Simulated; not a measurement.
# Simulated STM of Rh(110)-(1x2)-Pb surface alloy, part 3 of 3

Aim: Tersoff-Hamann images and vacuum spectra of Rh(110)-(1x2)-Pb surface alloy.

Plane-wave DFT, PBE, built-in PAW (the session's first sound run).

So far, work function, upper face (eV): step 2 (relaxation) 4.08; step 3 (band densities for the images) 4.08.

**4. A changed input**

Level of this step: plane-wave DFT, PBE, built-in PAW; Tersoff-Hamann images.

A run with a changed input: it repeats the earlier run that gave the images with kpoints.mp_grid.grid from [8, 22, 1] to [2, 6, 1]; its output block differs too.

The input, input.yaml:

```yaml
crystal:
  lattice:
    - [7.6, 0.0, 0.0]
    - [0.0, 2.6870057685, 0.0]
    - [0.0, 0.0, 22.738011537]
  atoms:
    - { symbol: Rh, position: [0.0, 0.0, 0.3738233656] }
    - { symbol: Rh, position: [0.5, 0.0, 0.3738233656] }
    - { symbol: Rh, position: [0.25, 0.5, 0.4329095738] }
    - { symbol: Rh, position: [0.75, 0.5, 0.4329095738] }
    - { symbol: Rh, position: [0.0, 0.0, 0.4895118888] }
    - { symbol: Rh, position: [0.5, 0.0, 0.490797697] }
    - { symbol: Rh, position: [0.2513046213, 0.5, 0.5537132743] }
    - { symbol: Rh, position: [0.7486953787, 0.5, 0.5537132743] }
    - { symbol: Rh, position: [0.0, 0.0, 0.6060171354] }
    - { symbol: Pb, position: [0.5, 0.0, 0.6319479497] }
kpoints:
  mp_grid: { grid: [2, 6, 1] }
hamiltonian:
  xc: pbe
scf:
  occupations: { method: fermi_dirac, width: 0.05 }
  convergence: { dr2_threshold: 1.0e-09 }
  n_extra_bands: 22
efield:
  axis: 3
  dipole_correction: true
  ramp_position: 0.97
  ramp_width: 0.06
output:
  band_densities: [{ e_range: [-0.7, 0] }, { e_range: [0, 0.7] }]
  write_potential: true
  write_density: true
  volumetric_format: npy
```

Command:

```bash
> dft run input.yaml --threads 4 --pin off --max-ram 6144MiB --backend cpu --events-out ev --progress --plain --runs-dir out
```

Numbers of over 12 decimals in the logs are rounded to 6 here.

The log of the run:

```text
[...]
Crystal: 10 atoms, lattice volume = 464.338 Å³
Basis set: ecut = 420 eV, 9119 PW (Γ)
Bands: 106, of which v1, the nominal top of the filled ones, is band 84 counted from 1 (83 counted from 0)
Symmetry: 4 space group operations
[...]
k-points: 8 of 12
[...]
SCF iter   1: F=—  HF=-69526.952147 eV  |F-HF|=—  |Δ(HF+E_count)|=         —  Δρ=1.53e-2  dr2=8.01e0  ethr=1.77e-3  p=0.082 e·Å  D=3.18e-2 V/Å  ΔV_dip=-0.72 eV  dr2_dipole=2.35e0  V_vac-E_F(+/−)=3.79/4.51 eV  ⟨swp⟩=8.0  Hψ=3895  notcnv=0  defer=40
[...]
SCF iter  13: F=-69526.844594 eV  HF=-69526.844594 eV  |F-HF|=1.70e-9  |Δ(HF+E_count)|=   6.10e-9  Δρ=2.84e-7  dr2=5.98e-10  ethr=1.00e-12  p=0.054 e·Å  D=2.08e-2 V/Å  ΔV_dip=-0.47 eV  dr2_dipole=1.20e-11  V_vac-E_F(+/−)=4.08/4.55 eV  ⟨swp⟩=14.9  Hψ=3178  notcnv=0
SCF 1 converged in 13 iterations: F = -69526.844594 eV  dr2 = 5.98e-10
[...]
SCF converged after 13 iterations
Free energy (F): -69526.844594 eV
[...]
Internal energy: -69526.684398 eV  (E = F + TS)
E sigma→0 (E₀):  -69526.764496 eV
Entropy (-TS):   -0.160196 eV (-16.020 meV/atom)
Fermi energy:    3.734820 eV
Dipole field:    D = 0.020847 V/Å  (p = 0.053494 e·Å, saw-weighted, corrected)
Work function:   Φ+ = 4.0760 eV   Φ− = 4.5500 eV
[...]
--- Band table (eV; the first three rows and the last of 8) ---
  k-point 0: bands = [... 80 lower, 3.1529, 3.6078, 3.6101, 3.6473, 3.7927, 3.8966, 3.9254, 4.0509, ... 18 higher]
  k-point 1: bands = [... 80 lower, 3.1474, 3.1830, 3.3630, 3.4039, 3.6247, 3.6872, 3.7499, 3.8648, ... 18 higher]
  k-point 2: bands = [... 80 lower, 3.4756, 3.5777, 3.6886, 3.7449, 3.9593, 4.0480, 4.0954, 4.2486, ... 18 higher]
  k-point 7: bands = [... 80 lower, 3.8615, 3.9988, 4.1913, 4.2967, 4.4749, 4.5392, 4.5451, 4.6552, ... 18 higher]
--- Band densities, each state counted as filled ---
  window                                       electrons  max residual (eV)  cut levels
  e_range: [-0.7, 0]                           14.000000             3.6e-6           0
  e_range: [0, 0.7]                            10.666667             1.4e-4           0
```

It took 10 s on 4 threads of Intel Xeon Platinum 8488C (Sapphire Rapids), shared host; peak memory 1.4 GiB; 37 s of CPU time.

```tsv
quantity	this run	earlier run	difference
work function, upper face (eV)	4.076	4.082	-0.0055
work function, lower face (eV)	4.550	4.553	-0.0026
dipole along the normal (e·Å)	0.05349	0.05316	3.3e-4
decay constant at -0.7 V (Å⁻¹)	1.144	1.146	-0.0024
corrugation at -0.7 V, setpoint from 2.5 Å (Å)	1.040	0.9830	0.057
decay constant at +0.7 V (Å⁻¹)	1.020	1.038	-0.018
corrugation at +0.7 V, setpoint from 2.5 Å (Å)	0.7904	0.5986	0.19
```

What moves beyond 0.01 in its unit (for the dipole 0.5 % and 5e-5 e·Å, for corrugations under 0.1 Å a tenth of their size): corrugation at +0.7 V, setpoint from 2.5 Å (+0.192 Å), corrugation at -0.7 V, setpoint from 2.5 Å (+0.0574 Å), decay constant at +0.7 V (-0.0177 Å⁻¹) and dipole along the normal (+0.000329 e·Å).

The change shows in the results, which are not taken further.

**5. Varying the input**

Another changed input: it repeats the earlier run that gave the images with basis.ecutwfc to 29.4 Ry and accuracy to low; its output block differs too.

Changes to input.yaml since step 4:

```diff
@@ -17,3 +17,3 @@
 kpoints:
-  mp_grid: { grid: [2, 6, 1] }
+  mp_grid: { grid: [8, 22, 1] }
 hamiltonian:
@@ -34 +34,4 @@
   volumetric_format: npy
+basis:
+  ecutwfc: "29.4 Ry"
+accuracy: low
```

The log of the run:

```text
Warning: basis.ecutwfc = 400.007378 eV is below the records' recommended 420 eV, and the density's cutoff is lower with it unless basis.ecutrho_ratio is high enough to keep the records' density cutoff: compare with a run at a higher cutoff
[...]
Crystal: 10 atoms, lattice volume = 464.338 Å³
Basis set: ecut = 400.007378 eV, 8475 PW (Γ)
Bands: 106, of which v1, the nominal top of the filled ones, is band 84 counted from 1 (83 counted from 0)
Symmetry: 4 space group operations
[...]
k-points: 60 of 176
[...]
SCF iter   1: F=—  HF=-69527.020624 eV  |F-HF|=—  |Δ(HF+E_count)|=         —  Δρ=1.34e-2  dr2=6.52e0  ethr=1.77e-3  p=0.082 e·Å  D=3.18e-2 V/Å  ΔV_dip=-0.72 eV  dr2_dipole=2.00e0  V_vac-E_F(+/−)=3.77/4.49 eV  ⟨swp⟩=7.9  Hψ=29028  notcnv=0  defer=294
[...]
SCF iter  11: F=-69526.930015 eV  HF=-69526.930015 eV  |F-HF|=3.59e-9  |Δ(HF+E_count)|=   2.88e-8  Δρ=2.48e-7  dr2=5.29e-10  ethr=1.00e-12  p=0.053 e·Å  D=2.07e-2 V/Å  ΔV_dip=-0.47 eV  dr2_dipole=4.25e-11  V_vac-E_F(+/−)=4.08/4.55 eV  ⟨swp⟩=15.4  Hψ=26302  notcnv=0
SCF 1 converged in 11 iterations: F = -69526.930015 eV  dr2 = 5.29e-10
[...]
SCF converged after 11 iterations
Free energy (F): -69526.930015 eV
[...]
Internal energy: -69526.793673 eV  (E = F + TS)
E sigma→0 (E₀):  -69526.861844 eV
Entropy (-TS):   -0.136342 eV (-13.634 meV/atom)
Fermi energy:    3.733715 eV
Dipole field:    D = 0.020718 V/Å  (p = 0.053166 e·Å, saw-weighted, corrected)
Work function:   Φ+ = 4.0816 eV   Φ− = 4.5527 eV
[...]
--- Band table (eV; the first three rows and the last of 60) ---
  k-point 0: bands = [... 80 lower, 3.1236, 3.5827, 3.5924, 3.6113, 3.7792, 3.8790, 3.9233, 4.0467, ... 18 higher]
  k-point 1: bands = [... 80 lower, 3.2423, 3.5175, 3.5211, 3.5527, 3.6944, 3.7954, 3.8955, 3.9575, ... 18 higher]
  k-point 2: bands = [... 80 lower, 3.1986, 3.3022, 3.4352, 3.4653, 3.6047, 3.6865, 3.8182, 3.8388, ... 18 higher]
  k-point 59: bands = [... 80 lower, 3.8502, 3.9735, 4.1601, 4.2842, 4.4355, 4.5070, 4.5271, 4.6239, ... 18 higher]
--- Band densities, each state counted as filled ---
  window                                       electrons  max residual (eV)  cut levels
  e_range: [-0.7, 0]                           12.034091             4.0e-6           0
  e_range: [0, 0.7]                            11.397727             4.8e-4           0
```

The job ended after 67 s (4 threads; peak memory 3.1 GiB; 4.4 min of CPU time).

```tsv
quantity	this run	earlier run	difference
work function, upper face (eV)	4.082	4.082	6.6e-5
work function, lower face (eV)	4.553	4.553	5.6e-5
dipole along the normal (e·Å)	0.05317	0.05316	7.8e-7
decay constant at -0.7 V (Å⁻¹)	1.146	1.146	-4.3e-4
corrugation at -0.7 V, setpoint from 2.5 Å (Å)	0.9829	0.9830	-8.8e-5
decay constant at +0.7 V (Å⁻¹)	1.037	1.038	-5.9e-4
corrugation at +0.7 V, setpoint from 2.5 Å (Å)	0.5989	0.5986	2.9e-4
```

Nothing in the table moves by 0.01 in its unit (for the dipole 0.5 % and 5e-5 e·Å).

The change did no harm here.

**6. What came out**

```json
{"work function": "4.08 eV", "filled states, sample bias -0.2 V, setpoint the mean density at 2.5 Å": "corrugation 1.0 Å, highest over Pb", "filled states, sample bias -0.2 V, setpoint the mean density at 4 Å": "corrugation 0.70 Å, highest over Pb", "filled states, sample bias -0.7 V, setpoint the mean density at 2.5 Å": "corrugation 0.98 Å, highest over Pb", "filled states, sample bias -0.7 V, setpoint the mean density at 4 Å": "corrugation 0.57 Å, highest over Pb", "filled states, sample bias -1.5 V, setpoint the mean density at 2.5 Å": "corrugation 0.94 Å, highest over Pb", "filled states, sample bias -1.5 V, setpoint the mean density at 4 Å": "corrugation 0.57 Å, highest over Pb", "empty states, sample bias +0.2 V, setpoint the mean density at 2.5 Å": "corrugation 0.52 Å, highest over Pb", "empty states, sample bias +0.2 V, setpoint the mean density at 4 Å": "corrugation 0.29 Å, highest over Pb", "empty states, sample bias +0.7 V, setpoint the mean density at 2.5 Å": "corrugation 0.60 Å, highest over Pb", "empty states, sample bias +0.7 V, setpoint the mean density at 4 Å": "corrugation 0.29 Å, highest over Pb", "empty states, sample bias +1.5 V, setpoint the mean density at 2.5 Å": "corrugation 0.80 Å, highest over Pb", "empty states, sample bias +1.5 V, setpoint the mean density at 4 Å": "corrugation 0.54 Å, highest over Pb"}
```

The bright spots lie over Pb in the filled states and over Pb in the empty states, with corrugations from 0.29 to 1.0 Å. Between 3 and 5 Å the density falls as exp(−2κz) with κ from 0.98 to 1.18 Å⁻¹, so the current drops by a factor of 7.1 to 11 per ångström. The Tersoff-Hamann model takes an s-wave tip and leaves out forces between tip and sample. Images nearer than 3 Å are at the edge of what it can describe. The in-plane cell was held at the value typed in, not relaxed. Spin-orbit coupling is left out, which matters for the bands of elements this heavy.

[Logs are printed without paths, hosts, clocks, repeated set-up lines and the standing remarks that a program may print on its own settings, such as how far it seeks lower states.]

[Hosts, paths, dates, database ids (printed as entryN), source tags and the programs' standing remarks are cut or masked in the printed files.]
